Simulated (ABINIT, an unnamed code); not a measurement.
**AlGaP2 (zincblende [001] superlattice) (P-4m2): G0W0 on several meshes in ABINIT**

How does the mesh move the gap of AlGaP2 (zincblende [001] superlattice) (P-4m2)?

Program: ABINIT 10.8.3. Level of theory: LDA and many-body steps on it, plane waves. Results are calculated unless marked as measured.

This is a report of a sequence of runs, with most program output left out.

The structure was built from a prototype and need not be the compound's stable phase.

## 1. Starting point

Symmetry: P-4m2, No. 115, tetragonal system. Conventional cell: a = 3.831 Å, b = 3.831 Å, c = 10.812 Å, α = 90.00°, β = 90.00°, γ = 90.00°. Nearest to Ga lie 4 P at 2.34 Å. Nearest to P lie 4 Ga at 2.34 Å. Nearest to P lie 2 Ga at 2.34 Å and 2 Al at 2.35 Å. Nearest to Al lie 4 P at 2.35 Å. Nearest to P lie 4 Al at 2.35 Å. It derives from GaP. Farther neighbours are not listed.

The structure was relaxed with LDA. The structure type comes from a generator and need not be one that this composition takes. The runs that relaxed it are not among those shown.

## 2. Empty states on the mesh, 4×4×1 mesh, 495 bands

This step: ABINIT 10.8.3; DFT, LDA, plane waves, norm-conserving pseudopotentials.

The sums over transitions need many empty states on a uniform mesh; this step solves for them.

Contents of run.abi:

```
acell 3*1.0 Angstrom
rprim 
  3.830688026616 0.000000000000 0.000000000000
  0.000000000000 3.830688026616 0.000000000000
  0.000000000000 0.000000000000 10.811721954757
ntypat 3
znucl 31 15 13
natom 8
typat 1 2 1 2 3 2 3 2
xred 
  -0.000000000000 0.000000000000 0.063441387724
  0.500000000000 0.000000000000 0.187500000000
  0.500000000000 0.500000000000 0.311558612276
  -0.000000000000 0.500000000000 0.436103697688
  -0.000000000000 0.000000000000 0.561612115220
  0.500000000000 0.000000000000 0.687500000000
  0.500000000000 0.500000000000 0.813387884780
  -0.000000000000 0.500000000000 0.938896302312
pp_dirpath "pseudos"
pseudos "Ga.upf, P.upf, Al.upf"
ecut 45
ngkpt 4 4 1
nshiftk 1
shiftk 0 0 0
kptopt 1
chksymbreak 0
iscf -2
irdden 1
istwfk *1
nband 495
nbdbuf 44
tolwfr 1e-09
nstep 60
prtvol 0
indata_prefix "in"
outdata_prefix "out"
tmpdata_prefix "tmp"
```

Launch:

```bash
> OMP_NUM_THREADS=1 mpirun -n 4 abinit run.abi > log
```

The job ended after 23 min (4 MPI ranks of Arm Neoverse V1, shared host; peak memory 1.3 GiB).

Numbers from this step:

| Quantity | Value |
| --- | --- |
| gap | 1.370 eV |
| k of the valence top | 0, 0, 0 |
| k of the conduction bottom | 0.5, 0.5, 0 |
| least direct gap | 1.387 eV |
| k points computed | 6 |
| lowest point of the top converged band, above the valence top | 98.4353 eV |

On this mesh the gap is 1.370 eV.

The density comes from a self-consistent run that is not shown.

## 3. Screening, 4×4×1 mesh, 204 bands, screening to 141.5 eV

The RPA dielectric matrix is built and inverted for each q.

This step: RPA screening on LDA, plane waves, norm-conserving pseudopotentials.

Changes to run.abi since step 2:

```diff
@@ -26,10 +26,11 @@
 chksymbreak 0
-iscf -2
-irdden 1
 istwfk *1
-nband 495
-nbdbuf 44
-tolwfr 1e-09
-nstep 60
-prtvol 0
+occopt 1
+irdwfk 1
+optdriver 3
+nband 204
+ecuteps 5.2
+inclvkb 2
+awtr 1
+symchi 1
 indata_prefix "in"
```

The job ended after 7.4 min (4 MPI ranks; peak memory 5.6 GiB; 30 min of CPU time).

Numbers from this step:

```yaml
eps_infinity_with_local_fields_on_this_mesh_along_the_program_s_q_direction: 11.77
the_same_without_local_fields: 13.15
plasma_frequency: 24.31 eV
plane_waves_in_the_screening_matrix: 617
```

Local fields lower ε∞ by 11 %. On a Γ-centred mesh this coarse the value itself is usually too large, while a short band sum pulls it down.

## 4. 4×4×1

The self-energy is evaluated for the states that the input lists, and the levels follow from it, in one-shot runs by the linearised quasiparticle equation.

This step: G0W0 on LDA, plane waves, norm-conserving pseudopotentials.

Changes to run.abi since step 3:

```diff
@@ -29,8 +29,17 @@
 irdwfk 1
-optdriver 3
+optdriver 4
 nband 204
+gwcalctyp 0
+ecutsigx 45
+symsigma 1
+nkptgw 2
+kptgw 
+  0.0000000000 0.0000000000 0.0000000000
+  0.5000000000 0.5000000000 0.0000000000
+bdgw 
+  33 36
+  33 36
 ecuteps 5.2
-inclvkb 2
-awtr 1
-symchi 1
+irdscr 1
+ppmodel 1
 indata_prefix "in"
```

Wall time 56 s (4 MPI ranks); peak memory 4.2 GiB.

Numbers from this step:

- G0W0 gap on the points computed: 2.129 eV
- starting gap on the mesh: 1.370 eV
- k of the valence top: 0, 0, 0
- k of the conduction bottom: 0.5, 0.5, 0
- Z at the valence top: 0.774
- Z at the conduction bottom: 0.8
- least direct G0W0 gap on the computed points: 2.143 eV

The gap on the mesh goes from 1.37 eV to 2.13 eV, a correction of +0.76 eV.

## 5. Empty states on the mesh, 2×2×1 mesh, 224 bands

This step: DFT, LDA, plane waves, norm-conserving pseudopotentials.

Changes to run.abi since step 4:

```diff
@@ -21,3 +21,3 @@
 ecut 45
-ngkpt 4 4 1
+ngkpt 2 2 1
 nshiftk 1
@@ -26,20 +26,10 @@
 chksymbreak 0
+iscf -2
+irdden 1
 istwfk *1
-occopt 1
-irdwfk 1
-optdriver 4
-nband 204
-gwcalctyp 0
-ecutsigx 45
-symsigma 1
-nkptgw 2
-kptgw 
-  0.0000000000 0.0000000000 0.0000000000
-  0.5000000000 0.5000000000 0.0000000000
-bdgw 
-  33 36
-  33 36
-ecuteps 5.2
-irdscr 1
-ppmodel 1
+nband 224
+nbdbuf 20
+tolwfr 1e-09
+nstep 60
+prtvol 0
 indata_prefix "in"
```

Launch:

```bash
> OMP_NUM_THREADS=1 mpirun -n 3 abinit run.abi > log
```

Elapsed: 3.5 min, on 3 MPI ranks; peak memory 0.47 GiB; 11 min of CPU time.

This step gave:

```
gap                                                           : 1.370 eV
k of the valence top                                          : 0, 0, 0
k of the conduction bottom                                    : 0.5, 0.5, 0
least direct gap                                              : 1.387 eV
k points computed                                             : 3
lowest point of the top converged band, above the valence top : 50.2812 eV
```

On this mesh the gap is 1.370 eV.

## 6. Screening, 2×2×1 mesh, 204 bands, screening to 141.5 eV

This step: RPA screening on LDA, plane waves, norm-conserving pseudopotentials.

Changes to run.abi since step 5:

```diff
@@ -26,10 +26,11 @@
 chksymbreak 0
-iscf -2
-irdden 1
 istwfk *1
-nband 224
-nbdbuf 20
-tolwfr 1e-09
-nstep 60
-prtvol 0
+occopt 1
+irdwfk 1
+optdriver 3
+nband 204
+ecuteps 5.2
+inclvkb 2
+awtr 1
+symchi 1
 indata_prefix "in"
```

Launch:

```bash
> OMP_NUM_THREADS=1 mpirun -n 4 abinit run.abi > log
```

Run time: 2.2 min. Hardware: 4 MPI ranks; peak memory 3.2 GiB; 8.8 min of CPU time.

This step gave:

```
ε∞ with local fields, on this mesh, along the program's q direction : 22.22
the same without local fields                                       : 24.92
plasma frequency                                                    : 24.31 eV
plane waves in the screening matrix                                 : 617
```

## 7. 2×2×1

This step: G0W0 on LDA, plane waves, norm-conserving pseudopotentials.

Changes to run.abi since step 6:

```diff
@@ -29,8 +29,17 @@
 irdwfk 1
-optdriver 3
+optdriver 4
 nband 204
+gwcalctyp 0
+ecutsigx 45
+symsigma 1
+nkptgw 2
+kptgw 
+  0.0000000000 0.0000000000 0.0000000000
+  0.5000000000 0.5000000000 0.0000000000
+bdgw 
+  33 36
+  33 36
 ecuteps 5.2
-inclvkb 2
-awtr 1
-symchi 1
+irdscr 1
+ppmodel 1
 indata_prefix "in"
```

Wall time 31 s (4 MPI ranks); peak memory 2.4 GiB.

This step gave:

```
G0W0 gap on the points computed              : 2.083 eV
starting gap on the mesh                     : 1.370 eV
k of the valence top                         : 0, 0, 0
k of the conduction bottom                   : 0.5, 0.5, 0
Z at the valence top                         : 0.772
Z at the conduction bottom                   : 0.8
least direct G0W0 gap on the computed points : 2.145 eV
```

Against G0W0 in ABINIT (4×4×1 mesh, 204 bands, screening to 141.5 eV, Godby-Needs plasmon pole), the gap moves by −0.046 eV.

## 8. Empty states on the mesh, 4×4×2 mesh, 224 bands

This step: DFT, LDA, plane waves, norm-conserving pseudopotentials.

Changes to run.abi since step 7:

```diff
@@ -21,3 +21,3 @@
 ecut 45
-ngkpt 2 2 1
+ngkpt 4 4 2
 nshiftk 1
@@ -26,20 +26,10 @@
 chksymbreak 0
+iscf -2
+irdden 1
 istwfk *1
-occopt 1
-irdwfk 1
-optdriver 4
-nband 204
-gwcalctyp 0
-ecutsigx 45
-symsigma 1
-nkptgw 2
-kptgw 
-  0.0000000000 0.0000000000 0.0000000000
-  0.5000000000 0.5000000000 0.0000000000
-bdgw 
-  33 36
-  33 36
-ecuteps 5.2
-irdscr 1
-ppmodel 1
+nband 224
+nbdbuf 20
+tolwfr 1e-09
+nstep 60
+prtvol 0
 indata_prefix "in"
```

Elapsed: 10 min, on 4 MPI ranks; peak memory 1.1 GiB; 40 min of CPU time.

Numbers from this step:

| Property | Result |
| --- | --- |
| gap | 1.370 eV |
| k of the valence top | 0, 0, 0 |
| k of the conduction bottom | 0.5, 0.5, 0 |
| least direct gap | 1.387 eV |
| k points computed | 12 |
| lowest point of the top converged band, above the valence top | 49.84 eV |

On this mesh the gap is 1.370 eV.

## 9. Screening, 4×4×2 mesh, 204 bands, screening to 141.5 eV

This step: RPA screening on LDA, plane waves, norm-conserving pseudopotentials.

Changes to run.abi since step 8:

```diff
@@ -26,10 +26,11 @@
 chksymbreak 0
-iscf -2
-irdden 1
 istwfk *1
-nband 224
-nbdbuf 20
-tolwfr 1e-09
-nstep 60
-prtvol 0
+occopt 1
+irdwfk 1
+optdriver 3
+nband 204
+ecuteps 5.2
+inclvkb 2
+awtr 1
+symchi 1
 indata_prefix "in"
```

Run time: 25 min. Hardware: 4 MPI ranks; peak memory 10 GiB.

Numbers from this step:

| Quantity | Value |
| --- | --- |
| ε∞ with local fields, on this mesh, along the program's q direction | 11.52 |
| the same without local fields | 12.91 |
| plasma frequency | 24.31 eV |
| plane waves in the screening matrix | 617 |

## 10. 4×4×2

This step: G0W0 on LDA, plane waves, norm-conserving pseudopotentials.

Changes to run.abi since step 9:

```diff
@@ -29,8 +29,17 @@
 irdwfk 1
-optdriver 3
+optdriver 4
 nband 204
+gwcalctyp 0
+ecutsigx 45
+symsigma 1
+nkptgw 2
+kptgw 
+  0.0000000000 0.0000000000 0.0000000000
+  0.5000000000 0.5000000000 0.0000000000
+bdgw 
+  33 36
+  33 36
 ecuteps 5.2
-inclvkb 2
-awtr 1
-symchi 1
+irdscr 1
+ppmodel 1
 indata_prefix "in"
```

It took 1.8 min on 4 MPI ranks; peak memory 7.9 GiB; 7.1 min of CPU time.

Numbers from this step:

```yaml
g0w0_gap_on_the_points_computed: 2.147 eV
starting_gap_on_the_mesh: 1.370 eV
k_of_the_valence_top: 0, 0, 0
k_of_the_conduction_bottom: 0.5, 0.5, 0
least_direct_g0w0_gap_on_the_computed_points: 2.165 eV
```

Against G0W0 in ABINIT (4×4×1 mesh, 204 bands, screening to 141.5 eV, Godby-Needs plasmon pole), the gap moves by +0.018 eV.

## 11. Side by side

Times are wall times on 4 MPI ranks of Arm Neoverse V1, shared host, good to a factor of about two. A run's time includes the screening step that it read.

```tsv
run	mesh	bands	screening cutoff (eV)	DFT gap (eV)	gap on the mesh (eV)	direct (eV)	ε∞ used	time
4×4×1	4×4×1	204	141.5	1.370	2.129	2.143	11.77	8.3 min
2×2×1	2×2×1	204	141.5	1.370	2.083	2.145	22.22	2.7 min
4×4×2	4×4×2	204	141.5	1.370	2.147	2.165	11.52	27 min
```

## 12. Results

```
4×4×1        : 2.129 eV
2×2×1        : 2.083 eV
4×4×2        : 2.147 eV
known limits : not at the basis limit; no spin-orbit coupling; coarse k mesh
```

**Reading.** 2×2×1: −0.046 eV against 4×4×1. 4×4×2: +0.018 eV against 4×4×1. Bands and cutoff are finite, so the gap is not at the basis limit. The miss can reach some tenths of an eV and take either sign; the mesh is an error of its own. In the G0W0 runs levels were corrected at 2 k points alone, so a gap called «on the mesh» is the least over those, and an edge elsewhere would be missed. The 4×4×1 mesh is coarse for this cell, which bears on the long-range parts of exchange and screening. The many-body steps are scalar-relativistic: spin-orbit coupling is not in them.

[Paths, hosts, dates, memory and timing lines, banners, echoed tables and standing remarks are left out of the program output.]

[Logs are printed without paths, hosts, clocks, repeated set-up lines and the standing remarks that a program may print on its own settings, such as how far it seeks lower states.]

[Runs of the session that timed out or met a known fault of the program may be left out.]

[Hosts, paths, dates, database ids (printed as entryN), source tags and the programs' standing remarks are cut or masked in the printed files.]

[G0W0 gaps are taken among the corrected bands and points alone; a level outside them can change the order at an edge.]

[Where the unnamed code stands beside ABINIT at settings called matched, ABINIT's density can come from a denser mesh and the files from another edition; pairs whose starting gaps differed by over 0.03 eV were left out, so agreement reads better than it is.]
